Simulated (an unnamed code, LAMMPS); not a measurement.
# A vacancy of O at several sites of glassy 74SiO2-15ZnO-11Na2O (mol %) (77 atoms), part 2 of 4

Aim: make a vacancy of O at several sites of glassy 74SiO2-15ZnO-11Na2O (mol %) (77 atoms), relax each, and compare their energies.

unnamed code; Kohn-Sham DFT, PBE, PAW (set soft_2), plane waves.

The cell: 20 Si, 4 Zn, 6 Na and 47 O. The quench rate of 50 K/ps is many orders above laboratory rates. The starting topology of bonds comes from the classical model. Only the Γ point is sampled, in a cell whose shortest periodic width is 10 Å.

So far. Step 2 (Single point at the start): The r.m.s. force at the start is 0.80 eV/Å. Step 3 (Relaxation): The relaxation converged after 11 steps, 3.42 eV below its start, with a largest force component of 0.048 eV/Å.

### 4. Single point at the relaxed geometry

The electronic structure is read at the final geometry, in a run of its own.

Input file input.yaml:

```yaml
crystal:
  lattice:
    - [10.16074, 0.0, 0.0]
    - [0.0, 10.16074, 0.0]
    - [0.0, 0.0, 10.16074]
  atoms:
    - { symbol: Si, position: [0.81409, 0.30327, 0.12316] }
    - { symbol: Si, position: [0.80783, 0.99189, 0.41656] }
    - { symbol: Si, position: [0.00432, 0.20863, 0.71189] }
    - { symbol: Si, position: [0.36133, 0.55892, 0.11813] }
    - { symbol: Si, position: [0.15061, 0.71142, 0.93987] }
    - { symbol: Si, position: [0.82558, 0.72852, 0.29814] }
    [... 65 atom lines left out ...]
    - { symbol: O, position: [0.72527, 0.64401, 0.3942] }
    - { symbol: O, position: [0.44048, 0.67797, 0.20394] }
    - { symbol: O, position: [0.6227, 0.35347, 0.84818] }
    - { symbol: O, position: [0.77562, 0.88331, 0.29581] }
    - { symbol: O, position: [0.30525, 0.90124, 0.17549] }
    - { symbol: O, position: [0.45924, 0.18089, 0.30797] }
kpoints:
  mp_grid: { grid: [1, 1, 1] }
hamiltonian:
  xc: pbe
scf:
  occupations: { method: fermi_dirac, width: 0.025 }
output:
  forces: true
  stress: true
  populations: true
  dos:
    method: { smearing: { sigma: 0.15 } }
    de: 0.1
    projected: { site_lists: { Na: [Na], O: [O], Si: [Si], Zn: [Zn] } }
  eigenvalues: true
  write_density: true
  write_potential: true
  volumetric_format: npy
  elf: true
```

Launch:

```console
$ dft run input.yaml --threads 4 --pin off --max-ram 8192MiB --backend cpu --events-out ev --progress --plain --runs-dir out
```

Numbers of over 12 decimals in the logs are rounded to 6 here.

Log:

```text
[...]
Crystal: 77 atoms, lattice volume = 1049.001 Å³
Basis set: ecut = 420 eV, 20377 PW (Γ), exchange–correlation on 144×144×144 points (8 copies of the dense FFT grid, shifted against one another)
Bands: 309, of which v1, the nominal top of the filled ones, is band 232 counted from 1 (231 counted from 0)
Symmetry: 1 space group operations
[...]
k-points: 1
[...]
SCF iter   1: F=—  HF=-61652.245068 eV  |F-HF|=—  |Δ(HF+E_count)|=         —  Δρ=1.87e-3  dr2=4.58e-2  ethr=1.77e-3  ⟨swp⟩=5.0  Hψ=1226  notcnv=0  defer=69
[...]
SCF iter  10: F=-61652.255022 eV  HF=-61652.255022 eV  |F-HF|=7.50e-9  |Δ(HF+E_count)|=   1.58e-8  Δρ=1.45e-6  dr2=2.23e-8  ethr=2.16e-11  ⟨swp⟩=19.0  Hψ=2726  notcnv=0
SCF 1 converged in 10 iterations: F = -61652.255022 eV  dr2 = 2.23e-8
[...]
SCF converged after 10 iterations
Free energy (F): -61652.255022 eV
[...]
Internal energy: -61652.255022 eV  (E = F + TS)
E sigma→0 (E₀):  -61652.255022 eV
Fermi energy:    5.145655 eV
[...]
--- Forces (eV/Å), atoms counted from 1 ---
  atom   1  Si    -0.02186098     0.00494093    -0.00515217
  atom   2  Si    -0.00854694     0.00598449     0.01268696
  atom   3  Si    -0.00800573     0.00521749     0.00830267
  atom   4  Si     0.04658883     0.00533237    -0.00308696
  atom   5  Si     0.00909551     0.00089748    -0.01091772
  atom   6  Si     0.00600686     0.00086848    -0.00111413
  atom   7  Si     0.01589562    -0.00305427    -0.01290665
  atom   8  Si     0.00014500    -0.00399082    -0.00086052
  atom   9  Si     0.00403807    -0.01638777    -0.01528518
  atom  10  Si    -0.01392485    -0.01907775    -0.00434969
  atom  11  Si    -0.00753117     0.01443872     0.01126365
  atom  12  Si     0.02575149     0.01362581    -0.00913555
  atom  13  Si    -0.00923929     0.01468073     0.00629698
  atom  14  Si     0.00016606     0.00684361     0.01033379
[...]
atom  76  O     -0.00036907     0.01957639     0.01606684
  atom  77  O     -0.02350997     0.01567667     0.00822106
  max |Σ_I F_I| component: 1.00e-4 eV/Å
--- Stress (GPa, compression-positive) ---
        1.632570      -1.244429       1.758505
       -1.244430       0.672723      -0.576429
        1.758506      -0.576429       1.105146
  P = ⅓ Tr σ = 1.1368 GPa (11.368 kbar)
--- Band table (eV) ---
[...]
--- Löwdin populations: 77 sites ---
  site symbol       q [e]
     0     Si      2.2827
     1     Si      2.3156
     2     Si      2.2008
[...]
76      O      7.2427
  spilling = 0.011276 (of n_electrons = 464.000000)
```

Elapsed: 12 s, on 4 threads of Arm Neoverse V2, shared host; peak memory 1.3 GiB.

The run gave:

* free energy: -61652.2550 eV
* free energy per atom: -800.6786 eV/atom
* SCF cycles: 10
* pressure: 1.137 GPa
* r.m.s. force component: 0.01068 eV/Å
* longest force: 0.04699 eV/Å
* Fermi energy: 5.146 eV
* gap (highest filled to lowest empty level): 3.441 eV
* spilling of the projection: 0.01128

Löwdin charges by element and coordination (they lack the spilled electrons, 0.068 e an atom on average):

| element | coordination | atoms | mean charge (e) | spread | least | most |
| --- | --- | --- | --- | --- | --- | --- |
| Na | all | 6 | 0.798 | 0.0145 | 0.786 | 0.830 |
| Na | 4 | 2 | 0.794 | 0.003 | 0.791 | 0.797 |
| Na | 5 | 1 | 0.794 | 0 | 0.794 | 0.794 |
| Na | 6 | 2 | 0.808 | 0.022 | 0.786 | 0.830 |
| Na | 7 | 1 | 0.791 | 0 | 0.791 | 0.791 |
| O | all | 47 | -0.853 | 0.0952 | -1.24 | -0.767 |
| O | 2 | 25 | -0.814 | 0.06 | -0.962 | -0.767 |
| O | 3 | 13 | -0.852 | 0.0718 | -0.989 | -0.802 |
| O | 4 | 8 | -0.925 | 0.0685 | -0.988 | -0.824 |
| O | 5 | 1 | -1.24 | 0 | -1.24 | -1.24 |
| Si | all | 20 | 1.73 | 0.0452 | 1.63 | 1.80 |
| Zn | all | 4 | 1.48 | 0.0144 | 1.46 | 1.50 |
| Zn | 3 | 2 | 1.47 | 0.0103 | 1.46 | 1.48 |
| Zn | 4 | 2 | 1.49 | 0.0061 | 1.48 | 1.50 |

States in the cell by windows of 1 eV, zero at the Fermi level; the larger projections on atomic orbitals stand beside the total:

| from (eV) | to (eV) | total | O p | Si p | Zn d |
| --- | --- | --- | --- | --- | --- |
| -14 | -13 | 0.0 | 0.0 | 0.0 | 0.0 |
| -13 | -12 | 1.1 | 0.7 | 0.0 | 0.0 |
| -12 | -11 | 7.3 | 4.8 | 0.3 | 0.0 |
| -11 | -10 | 11.6 | 7.9 | 0.9 | 0.0 |
| -10 | -9 | 13.5 | 9.5 | 1.6 | 0.1 |
| -9 | -8 | 23.6 | 17.7 | 4.5 | 0.3 |
| -8 | -7 | 26.5 | 16.4 | 3.1 | 5.7 |
| -7 | -6 | 42.4 | 19.3 | 2.1 | 19.0 |
| -6 | -5 | 55.0 | 40.6 | 2.8 | 8.3 |
| -5 | -4 | 55.5 | 48.7 | 1.7 | 2.6 |
| -4 | -3 | 45.7 | 42.0 | 0.8 | 1.4 |
| -3 | -2 | 32.9 | 29.6 | 0.6 | 1.5 |
| -2 | -1 | 7.0 | 6.0 | 0.1 | 0.6 |
| -1 | 1 | 0.0 | 0.0 | 0.0 | 0.0 |
| 1 | 2 | 2.0 | 0.1 | 0.0 | 0.0 |
| 2 | 3 | 1.6 | 0.3 | 0.1 | 0.0 |
| 3 | 4 | 8.8 | 1.0 | 1.1 | 0.0 |
| 4 | 5 | 11.7 | 1.2 | 2.7 | 0.0 |

Between -26 and -14 eV lie 130 more states.

The levels nearest the highest filled one (over half full), pooled over k-points and spins:

| level less the highest filled one (eV) | occupation |
| --- | --- |
| -0.364 | 2 |
| -0.327 | 2 |
| -0.270 | 2 |
| -0.217 | 2 |
| -0.109 | 2 |
| 0 | 2 |
| 3.44 | 0 |
| 4.66 | 0 |
| 5.16 | 0 |
| 5.36 | 0 |
| 5.46 | 0 |
| 5.54 | 0 |

Valence density in the ac plane at fractional y = 0.224, with atoms of Si and Zn and O within 0.2 Å of it. It is the smooth field of the valence electrons, not physical close to the nuclei.

Values in e/Å³, 13 rows by 16 columns, each cell a mean:
```
 0  0  0  0  0  1  1  0  0  0  0  2  2  0  0  0
 0  1  2  1  0  1  1  0  0  0  0  0  0  1  0  0
 0  3  5  1  0  0  0  0  0  0  0  0  1  4  3  0
 0  1  1  0  0  0  0  0  0  0  0  0  0  2  2  0
 1  0  0  0  0  0  0  0  0  0  0  0  0  0  0  0
 1  0  0  0  0  0  0  0  0  0  0  0  0  0  0  0
 0  0  0  0  0  0  0  0  0  0  0  0  0  0  0  0
 0  0  0  0  0  0  0  0  0  1  4  0  0  0  0  0
 0  1  4  2  0  1  1  2  1  5 15  1  0  0  0  0
 0  1  2  1  0  0  1  2  1  0  1  0  0  0  0  1
 1  0  0  0  0  0  0  0  0  0  0  0  0  0  3  5
 0  0  0  0  0  0  0  1  0  0  0  0  1  0  1  2
 0  0  0  0  0  0  0  0  0  0  0  3  4  1  0  0
```
Columns run along a (10.2 Å), rows up along c (10.2 Å). Atoms in or near the plane, at fractional coordinates: Si at (0.00, 0.71), Si at (0.72, 0.86), Zn at (0.63, 0.35), O at (0.94, 0.17), O at (0.86, 0.78), O at (0.16, 0.31), O at (0.13, 0.81), O at (0.74, 0.01).

ELF in the ac plane at fractional y = 0.224, with atoms of Si and Zn and O within 0.2 Å of it. It is the smooth field of the valence electrons, not physical close to the nuclei.

Ten even steps from '_' (0.00) to '@' (0.84), each cell a mean:
```
____..::::......::==**##**::________--##@@@@@@%%++..______
__..::====::....==##@@@@@@**..______..--**%%%%++::________
..==##%%@@##==..++%%@@@@@@**..____..::....::::--======::__
::##@@%%%%@@##::::**%%@@%%==______..::....::--%%@@@@%%++..
--%%@@****@@%%--__::++**==..______..::::....##@@%%##@@%%==
..##@@@@@@@@##--____......________....::..::##@@%%##@@@@==
::::++######++..____________________....__..++%%@@@@@@##::
::::::........______________________________::++##**++::..
####**--______________________________________........::++
%%%%##**::__________________________________________..--**
##%%##**::____________________________________________--++
==++==::________________________________________________::
________________............................______________
______::====::....::::..::----::............______________
__..==##%%%%**::......::++##**--..______......______....__
..--##@@@@@@@@==......==%%%%%%++..______......____________
..==%%@@**##@@**....::**@@%%@@##::..____......______....::
==::**%%@@@@@@++..__::**@@@@@@##::......::::::....--**####
##--::++####**--____..==**##**==::....::----::..--##@@%%@@
@@==....::::..____________......______....::::::**@@%%++%%
@@==____________________::--..__________..::--::==@@@@%%@@
**::________......____::++**++..____..==**##%%**::++%%@@@@
::____....::::--::____..--++--..__..++%%@@%%@@@@++..::====
____..::::::----::......__________..++@@@@**##@@##::______
```
Columns run along a (10.2 Å), rows up along c (10.2 Å). Atoms in or near the plane, at fractional coordinates: Si at (0.00, 0.71), Si at (0.72, 0.86), Zn at (0.63, 0.35), O at (0.94, 0.17), O at (0.86, 0.78), O at (0.16, 0.31), O at (0.13, 0.81), O at (0.74, 0.01).

Between filled and empty levels lie 3.44 eV (at Γ alone); a semilocal functional tends to put such gaps too low. In a disordered cell it changes from sample to sample, and tail or defect levels can set it. Mean Löwdin charges: Na +0.80, O -0.85, Si +1.73, Zn +1.48 e (they miss 1.1 % of the electrons, so they add up to more than the cell's charge).

(Part 2 of 4 ends here.)

[Logs are printed without paths, hosts, clocks, repeated set-up lines and the standing remarks that a program may print on its own settings, such as how far it seeks lower states.]

[Hosts, paths, dates, database ids (printed as entryN), source tags and the programs' standing remarks are cut or masked in the printed files.]
